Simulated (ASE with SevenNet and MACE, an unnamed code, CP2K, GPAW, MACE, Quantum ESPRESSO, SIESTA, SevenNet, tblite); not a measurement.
# Running coherent Mg-rich inclusion in Li2O (96 atoms) with machine-learned potentials

How do the settings of machine-learned potentials change the result for coherent Mg-rich inclusion in Li2O (96 atoms)? A plane-wave run serves as the yardstick.

Main program and level: ASE with SevenNet and MACE; the method is named at each step.

### Step 1. Starting point

The cell holds 96 atoms: 32 O, 56 Li and 8 Mg. Its edges and angles: a = 9.220 Å, b = 9.220 Å, c = 9.220 Å, α = 90.0°, β = 90.0°, γ = 90.0°. It derives from Li2O (fluorite-type), repeated 2×2×2. Antifluorite-type Li2O (a = 4.61 Å), 2 x 2 x 2 conventional cells, Li replaced by Mg within 3.22 Å of the centre; not relaxed, displaced by a Gaussian of 0.02 Å. Then every atom was moved at random, 0.03 Å r.m.s. a Cartesian component. Nearest the centre at fractional (0.515, 0.517, 0.522): O85 at 0.33 Å, Mg86 at 1.65 Å, Mg42 at 1.87 Å, Mg69 at 1.88 Å, Mg84 at 1.97 Å, Mg23 at 2.08 Å, Mg53 at 2.15 Å, Mg32 at 2.16 Å.

The yardstick, on the same geometry:

| Quantity | Value |
| --- | --- |
| method | Kohn-Sham DFT, PBE, PAW, plane waves (unnamed code); cutoff 420 eV, Γ point, fermi-dirac smearing of 0.05 eV; PAW set soft_2 |
| r.m.s. force component | 0.7373 eV/Å |
| longest force | 3.914 eV/Å |
| pressure | 12.73 GPa |
| spacing of highest filled and lowest empty level | 0.3229 eV |
| SCF cycles | 9 |
| time | 11 s on 4 threads of Arm Neoverse V1, shared host |
| CPU time | 40 s |

### Step 2. SevenNet 0 potential

Method: machine-learned interatomic potential SevenNet 0, trained on PBE(+U) plane-wave data.

run.py reads:

```python
import numpy as np
from ase.io import read
import mlip  # loads the published weights by name

atoms = read("structure.xyz")
atoms.calc = mlip.calc("7net-0")
energy = atoms.get_potential_energy()
forces = atoms.get_forces()
print(f"energy {energy:.6f} eV")
print("forces (eV/A)")
for i, (a, f) in enumerate(zip(atoms, forces)):
    print(f"{i:4d} {a.symbol:2s} {f[0]:10.5f} {f[1]:10.5f} {f[2]:10.5f}")
stress = -atoms.get_stress(voigt=False) * 160.21766
print("stress (GPa, compression positive)")
for row in stress:
    print(" ".join(f"{x:10.4f}" for x in row))
```

structure.xyz reads:

```xyz
96
Lattice="9.22000 0.00000 0.00000 0.00000 9.22000 0.00000 0.00000 0.00000 9.22000" Properties=species:S:1:pos:R:3 pbc="T T T"
O 9.21834 0.04195 0.01116
Li 1.09773 1.18385 1.13738
Mg 3.50849 3.43427 3.48055
O 0.02831 2.30039 2.32630
Li 1.14872 3.57220 3.48691
Li 3.41527 1.14254 1.13139
O 2.27015 0.01512 2.29099
Li 3.49632 1.18394 3.44588
Li 1.19076 3.50369 1.17223
O 2.27172 2.30030 0.05477
Li 3.43703 3.47207 1.07422
Li 1.22506 1.17684 3.41647
O 0.00028 9.12273 4.67657
Li 1.16670 1.15351 5.77651
Li 3.43297 3.47880 7.98092
O 9.21410 2.25991 6.94377
Li 1.15471 3.40209 8.07985
Li 3.43233 1.13646 5.74314
O 2.29080 9.17777 6.93648
Li 3.48746 1.09976 8.04113
Li 1.17546 3.52222 5.76047
O 2.38687 2.28527 4.55182
Mg 3.42302 3.49576 5.80113
Li 1.16661 1.23456 8.08253
O 0.00129 4.57496 0.02489
Li 1.08741 5.80795 1.17933
Li 3.42163 8.10871 3.50332
O 9.16643 6.90855 2.26148
Li 1.10788 8.12402 3.44985
Li 3.38171 5.74277 1.12761
O 2.34640 4.53117 2.35184
Mg 3.46902 5.81487 3.42256
Li 1.15895 8.04307 1.08289
O 2.34584 6.92284 9.21862
Li 3.44146 8.04795 1.23262
Li 1.16559 5.73244 3.43666
O 9.18708 4.67076 4.61913
Li 1.14559 5.77172 5.75761
Li 3.45040 8.07405 8.03154
O 0.05716 6.87425 6.92330
Li 1.13563 8.03080 8.06390
Mg 3.44680 5.73945 5.74738
O 2.26683 4.58686 6.92689
Li 3.41702 5.75844 8.09092
Li 1.15379 8.02324 5.76379
O 2.29836 6.97484 4.59313
Li 3.53191 8.07617 5.72230
Li 1.12032 5.81072 8.08714
O 4.54408 0.00074 9.16486
Li 5.78066 1.09653 1.17786
Li 8.03228 3.50295 3.44570
O 4.68367 2.28269 2.28029
Mg 5.74249 3.44164 3.43795
Li 8.03366 1.13535 1.12281
O 6.89462 0.01789 2.28103
Li 8.09488 1.15508 3.42274
[... 36 atom lines left out ...]
Li 5.72627 7.96599 5.79265
O 6.96967 6.93040 4.65416
Li 8.05118 8.10945 5.71741
Li 5.72728 5.77910 8.10493
```

On the command line:

```bash
> OMP_NUM_THREADS=1 python run.py > output.txt
```

Output:

```text
energy -429.160492 eV
forces (eV/A)
   0 O    -0.15986   -0.28322   -0.17680
   1 Li    0.04541   -0.14397    0.06256
   2 Mg   -3.12758   -2.36852   -3.04323
   3 O    -0.26535    0.43908    0.26049
   4 Li   -0.87562   -0.47356    0.11595
   5 Li   -0.07997   -0.24715   -0.27541
   6 O     0.40150   -0.08870    0.32474
   7 Li    0.08674   -1.05938   -0.08136
   8 Li   -0.43766   -0.36872   -0.23138
   9 O     0.46008    0.45010   -0.39497
  10 Li    0.20277   -0.14134   -0.51452
  11 Li   -0.44258   -0.15292   -0.01791
  12 O    -0.02051    0.70618   -0.56360
  13 Li   -0.33113   -0.38911    0.11874
  14 Li    0.28419   -0.21823    1.32675
  15 O     0.08740    0.59981   -0.51551
  16 Li   -0.34004    0.09706    0.31942
  17 Li    0.22072   -0.81629    0.04849
  18 O     0.25220    0.27183   -0.41472
  19 Li   -0.30470   -0.04903    0.28056
  20 Li   -1.16035   -0.22237   -0.17470
  21 O    -0.49869    0.25810    0.37085
  22 Mg   -2.34670   -3.76431    2.64148
  23 Li   -0.04077   -0.56523    0.04811
[...]
88 Li    0.20032    0.18173    0.15954
  89 Li    0.99810   -0.23128    0.29933
  90 O     0.34670    0.33746    0.56601
  91 Li   -0.12551    0.28854    0.01377
  92 Li    0.21276    1.31456   -0.18116
  93 O    -0.77464   -0.15797   -0.41072
  94 Li    0.27209   -0.00364    0.34461
  95 Li    0.12141   -0.05937    0.60616
stress (GPa, compression positive)
   15.8024    -0.1384    -0.2376
   -0.1384    15.5690     0.0312
   -0.2376     0.0312    15.4177
```

Banners, paths, timers and routine set-up lines are dropped from the logs unmarked, and long logs keep their key lines alone; longer cuts are marked.

Against the reference:

* r.m.s. force component: 0.9308 eV/Å
* r.m.s. difference of force components: 315.1 meV/Å
* longest difference of force vectors: 1919 meV/Å
* force difference over r.m.s. force: 42.73 %
* slope of forces against the reference's: 1.206
* correlation of force components: 0.9549
* pressure: 15.6 GPa
* pressure difference: 2.87 GPa

Length of the force difference by element (eV/Å):

| element | atoms | mean | most |
| --- | --- | --- | --- |
| Li | 56 | 0.19 | 0.41 |
| Mg | 8 | 1.5 | 1.9 |
| O | 32 | 0.37 | 1.1 |

Local excerpt of 11 atoms (numbers count through the whole input) about Mg86, which bears the longest force; x, y, z are measured from there.

| atom | x | y | z | distance (Å) | bonds | Fx | Fy | Fz (eV/Å) |
| --- | --- | --- | --- | --- | --- | --- | --- | --- |
| Mg86 | 0.00 | 0.00 | 0.00 | 0.00 | 4 | 3.61 | 2.92 | 2.99 |
| O85 | -1.07 | -1.18 | -1.17 | 1.97 | 8 | 0.52 | -0.76 | -1.10 |
| O88 | -1.16 | 1.15 | 1.15 | 2.00 | 8 | 0.30 | -0.04 | 0.60 |
| O91 | 1.20 | -1.18 | 1.09 | 2.01 | 8 | 0.35 | 0.34 | 0.57 |
| O94 | 1.29 | 1.15 | -1.07 | 2.03 | 8 | -0.77 | -0.16 | -0.41 |
| Li93 | 0.04 | 2.19 | 0.07 | 2.19 | 4 | 0.21 | 1.31 | -0.18 |
| Mg42 | -2.24 | -0.04 | 0.02 | 2.24 | 4 | -3.57 | 3.37 | 2.48 |
| Mg69 | 0.05 | -2.29 | 0.06 | 2.29 | 4 | 2.48 | -3.38 | 2.45 |
| Mg84 | 0.06 | -0.02 | -2.30 | 2.30 | 4 | 3.28 | 3.01 | -2.32 |
| Li90 | 2.37 | 0.04 | 0.01 | 2.37 | 4 | 1.00 | -0.23 | 0.30 |
| Li96 | 0.05 | 0.00 | 2.38 | 2.38 | 4 | 0.12 | -0.06 | 0.61 |

Atoms are counted from 1 here, from 0 in the log.

Forces lie 43 % from the reference's.

The difference per atom is largest on Mg (1.5 eV/Å on average, against 0.37 on O).

### Step 3. SevenNet l3i5 potential

Method: machine-learned interatomic potential SevenNet l3i5, trained on PBE(+U) plane-wave data.

run.py, as its differences from that of step 2:

```diff
@@ -5,3 +5,3 @@
 atoms = read("structure.xyz")
-atoms.calc = mlip.calc("7net-0")
+atoms.calc = mlip.calc("7net-l3i5")
 energy = atoms.get_potential_energy()
```

structure.xyz is that of step 2.

Output:

```text
energy -428.151154 eV
forces (eV/A)
   0 O    -0.11174   -0.25690   -0.17843
   1 Li    0.09467   -0.10083    0.09077
   2 Mg   -2.44543   -2.03275   -2.85315
   3 O    -0.19133    0.30571    0.04256
   4 Li   -0.90889   -0.52974   -0.02175
   5 Li    0.08493   -0.08814   -0.11478
   6 O     0.25812   -0.05297    0.15753
   7 Li   -0.02364   -1.35300   -0.16760
   8 Li   -0.26874   -0.23614   -0.07804
   9 O     0.28183    0.21465   -0.37146
  10 Li    0.10149   -0.15352   -0.57473
  11 Li   -0.35528   -0.03438    0.16419
  12 O    -0.06797    0.68904   -0.43657
  13 Li   -0.17780   -0.23494   -0.07951
  14 Li    0.12470   -0.22473    1.83778
  15 O     0.00449    0.42215   -0.33273
  16 Li   -0.17709    0.29577    0.19067
  17 Li    0.10479   -1.03677    0.12043
  18 O     0.15476    0.20362   -0.26876
  19 Li   -0.21485    0.07361    0.16843
  20 Li   -1.47047   -0.32092   -0.12243
  21 O    -0.30137    0.38931    0.55385
  22 Mg   -1.51422   -3.22456    1.44592
  23 Li    0.03510   -0.61635    0.00314
[...]
88 Li    0.08139    0.01985    0.02682
  89 Li    1.21507   -0.21029    0.42666
  90 O     0.22257    0.57075    0.41965
  91 Li   -0.29403    0.11754   -0.16342
  92 Li    0.31358    1.84399   -0.06977
  93 O    -0.90574   -0.53124   -0.40335
  94 Li    0.21052   -0.08542    0.21107
  95 Li    0.17035   -0.01547    0.78077
stress (GPa, compression positive)
   14.5873     0.0219    -0.1317
    0.0219    14.5689     0.0857
   -0.1317     0.0857    14.4622
```

Numbers from this run, and their distance from the reference:

- r.m.s. force component: 0.7926 eV/Å
- r.m.s. difference of force components: 248.3 meV/Å
- longest difference of force vectors: 1239 meV/Å
- force difference over r.m.s. force: 33.67 %
- slope of forces against the reference's: 1.021
- correlation of force components: 0.9499
- pressure: 14.54 GPa
- pressure difference: 1.813 GPa

Against the first run (43 %), the force difference from the reference is 34 %.

### Step 4. MACE MP-0b2 small potential

Method: machine-learned interatomic potential MACE MP-0b2 small, trained on PBE(+U) plane-wave data.

run.py, as its differences from that of step 3:

```diff
@@ -5,3 +5,3 @@
 atoms = read("structure.xyz")
-atoms.calc = mlip.calc("7net-l3i5")
+atoms.calc = mlip.calc("mace-mp-0b2-small")
 energy = atoms.get_potential_energy()
```

structure.xyz is that of step 3.

Output:

```text
energy -437.676402 eV
forces (eV/A)
   0 O    -0.15572   -0.36538   -0.18552
   1 Li    0.03645   -0.17440    0.02563
   2 Mg   -2.62212   -1.96418   -2.74681
   3 O    -0.31667    0.62820    0.38381
   4 Li   -1.01800   -0.70773   -0.08501
   5 Li   -0.04276   -0.14584   -0.17778
   6 O     0.66702   -0.19872    0.45998
   7 Li   -0.04516   -1.35800   -0.22263
   8 Li   -0.33081   -0.42761   -0.08604
   9 O     0.62395    0.64029   -0.56124
  10 Li    0.14691   -0.25020   -0.54557
  11 Li   -0.37643   -0.03507    0.02047
  12 O    -0.05125    0.85981   -0.62059
  13 Li   -0.29999   -0.37773    0.09554
  14 Li    0.05318   -0.36788    1.82510
  15 O     0.16953    0.79186   -0.73445
  16 Li   -0.25875    0.19185    0.23388
  17 Li    0.15450   -0.95565    0.15805
  18 O     0.43946    0.38686   -0.62039
  19 Li   -0.29478    0.05128    0.18022
  20 Li   -1.48373   -0.34418    0.00885
  21 O    -0.14828    0.67289    0.76292
  22 Mg   -1.49605   -2.99146    1.33165
  23 Li   -0.08373   -0.71856    0.09837
[...]
88 Li    0.17676    0.10699    0.06988
  89 Li    1.05886   -0.19053    0.40781
  90 O    -0.03881    0.65130    0.30983
  91 Li   -0.23644    0.30350   -0.11333
  92 Li    0.41382    1.82256   -0.00028
  93 O    -1.39550   -0.67880   -0.50320
  94 Li    0.16405   -0.16498    0.30263
  95 Li    0.16965    0.04411    0.76025
stress (GPa, compression positive)
   11.8280    -0.0135    -0.0065
   -0.0135    11.4698    -0.0235
   -0.0065    -0.0235    11.3005
```

Against the reference:

* r.m.s. force component: 0.8184 eV/Å
* r.m.s. difference of force components: 312.8 meV/Å
* longest difference of force vectors: 1505 meV/Å
* force difference over r.m.s. force: 42.43 %
* slope of forces against the reference's: 1.026
* correlation of force components: 0.9244
* pressure: 11.53 GPa
* pressure difference: -1.194 GPa

Against the first run (43 %), the force difference from the reference is 42 %.

### Step 5. All runs compared

Differences are against the plane-wave reference, forces as r.m.s. over components; share is that over the reference's r.m.s. force, slope the least-squares factor from reference forces to these. Total energies of different programs have different zeros and aren't compared.

| run | Δ force, r.m.s. (meV/Å) | share (%) | slope | Δ pressure (GPa) | cores | CPU time | memory (GiB) |
| --- | --- | --- | --- | --- | --- | --- | --- |
| reference | - | - | - | - | 4 | 40 s | 1.0 |
| SevenNet 0 potential | 315 | 42.7 | 1.206 | 2.87 | 1 | - | - |
| SevenNet l3i5 potential | 248 | 33.7 | 1.021 | 1.81 | 1 | - | - |
| MACE MP-0b2 small potential | 313 | 42.4 | 1.026 | -1.19 | 1 | - | - |

CPU time is summed over cores on a shared host, where runs went side by side, so it is rough. Memory under MPI is the largest rank's times the ranks.

### Step 6. Results

```json
{
  "nearest in forces": "SevenNet l3i5 potential, 34 %"
}
```

Machine-learned potentials differ by 34 % (SevenNet l3i5 potential) to 43 % (SevenNet 0 potential); they were trained on other programs' data. Machine-learned potentials mimic data converged in k, so the reference's own k-point error enters their differences. The reference's pressure of 13 GPa says that the cell would expand at this level of theory. The electronic-structure runs sample only Γ, in a cell whose shortest periodic width is 9 Å.

[Also dropped from logs without a mark: logging warnings of Python, and SIESTA's first energy breakdown and zero terms.]

[Logs are printed without paths, hosts, clocks, repeated set-up lines and the standing remarks that a program may print on its own settings, such as how far it seeks lower states.]

[Hosts, paths, dates, database ids (printed as entryN), source tags and the programs' standing remarks are cut or masked in the printed files.]

[This study's Quantum ESPRESSO runs used version 7.5.]
